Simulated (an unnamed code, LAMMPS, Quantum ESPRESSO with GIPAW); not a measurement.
# From local structure to NMR parameters in B10Ca5O20

The model is a borate glass of 35 atoms, B10Ca5O20, relaxed by DFT.

```
atom  surroundings   further  mean bond (Å)  bridge angle (°)
  B1          B[3]  next 2 B          1.387               136
  B2          B[3]  next 2 B          1.375               144
  B3          B[3]  next 3 B          1.369               136
  B4          B[3]  next 2 B          1.390               141
  B5          B[4]  next 4 B          1.490               131
  B6          B[3]  next 3 B          1.380               129
  B7          B[4]  next 3 B          1.494               143
  B8          B[4]  next 3 B          1.498               140
  B9          B[3]  next 2 B          1.394               137
 B10          B[3]  next 2 B          1.386               124
Ca11         Ca[7]         -          2.517                 -
Ca12         Ca[7]         -          2.445                 -
Ca13         Ca[6]         -          2.344                 -
Ca14         Ca[6]         -          2.475                 -
Ca15         Ca[7]         -          2.459                 -
```

Q: Estimate the NMR parameters of these atoms (PBE; GIPAW shieldings, PAW field gradients).

Reference lines, from the same functional and files: 11B: δ = (94.1 − σ) / 0.982, zero at BF3·OEt2, fitted to 4 measured sites in BN, Ca(BH4)2, CaB2Si2O8 and Na2Al2B2O7, with a scatter of 0.18 ppm (standard error over the points kept). Those crystals were relaxed in atoms and cell by the unnamed code on the PAW set used for this model (soft_2). The σ that goes into the line is σ_iso plus the shape term of a spherical sample, 7.7 ppm here. No line is used for 43Ca: fewer than four measured compounds were at hand. NaBH4 (an ordered model of a disordered phase, 8 ppm off the line) was left out of the boron fit.

σ_iso is given with the printed shape term taken off. C_Q is for 11B and 43Ca.

```
atom  σ_iso (ppm)  span (ppm)  δ_iso (ppm)  C_Q (MHz)   η_Q
  B1         70.1        37.2         16.6       2.40  0.47
  B2         73.0        58.4         13.6       2.30  0.79
  B3         72.6         9.1         14.0       2.53  0.01
  B4         71.1        42.7         15.6       2.40  0.52
  B5         86.7         6.8         -0.4       0.26  0.38
  B6         69.8        28.7         16.9       2.56  0.40
  B7         85.5        20.3          0.9      -1.16  0.74
  B8         84.8        17.7          1.6      -1.15  0.97
  B9         71.1        63.5         15.5       2.20  0.60
 B10         71.8        62.9         14.8       2.18  0.82
Ca11         1124          52            -      -3.22  0.70
Ca12         1061          75            -      -2.55  0.12
Ca13         1046          81            -       4.22  0.75
Ca14         1088         108            -      -5.20  0.71
Ca15         1093          89            -       3.63  0.81
```

Higher coordination shields B: the mean shift drops by 15 ppm for each further neighbour. Planar BO3 has the far larger coupling (P_Q 2.5 against 0.9 MHz), which broadens its line and pulls it towards the narrow BO4 line, the more so the weaker the magnet. The 43Ca shift (read from the shieldings) falls as the mean bond lengthens (correlation -0.90 over 5 atoms). The shares of structural units belong to this one small cell, cooled at 20 K/ps, and are not those of a real glass; strain and the lack of motion tend to raise C_Q of tetrahedral and modifier sites. Four-coordinate boron with a non-bridging oxygen, which this model holds, is rare in real glasses and comes from the quench potential. The cell's shape was held, which leaves principal stresses that differ by up to 7.4 GPa. The response used a single k-point, (¼, ¼, ¼). In tests on three oxide cells of about 25 atoms that left errors of 1 to 3.5 ppm on Si and Al, under 1 ppm on B, Li and H and 5 to 12 ppm on O (r.m.s., against a shifted 2×2×2 mesh); other nuclei were not tested. Spans missed by up to 10 ppm on Si and Al and by tens of ppm on O, so none are given for anions.

Wall times in the study that this comes from, which may hold more runs than are used here (PBE, CaB2O4, 35 atoms), on shared hosts:

| program | run | k-mesh | cutoff | hardware | wall time |
| --- | --- | --- | --- | --- | --- |
| unnamed code | SCF and fields at the nuclei | 2×2×2 | 420 eV | 2 threads of Intel Xeon at 2.30GHz | 15 s |

Each time is that of one step. Some steps read the files of earlier runs, which need not all be listed here.

[Logs are printed without paths, hosts, clocks, repeated set-up lines and the standing remarks that a program may print on its own settings, such as how far it seeks lower states.]

[Hosts, paths, dates, database ids (printed as entryN), source tags and the programs' standing remarks are cut or masked in the printed files.]

[Where a shifted k mesh is named, it is that of the shielding runs; field gradients and relaxations by the unnamed code can have run on the unshifted mesh.]

[This study's Quantum ESPRESSO runs used a patched development version (8.0dev).]
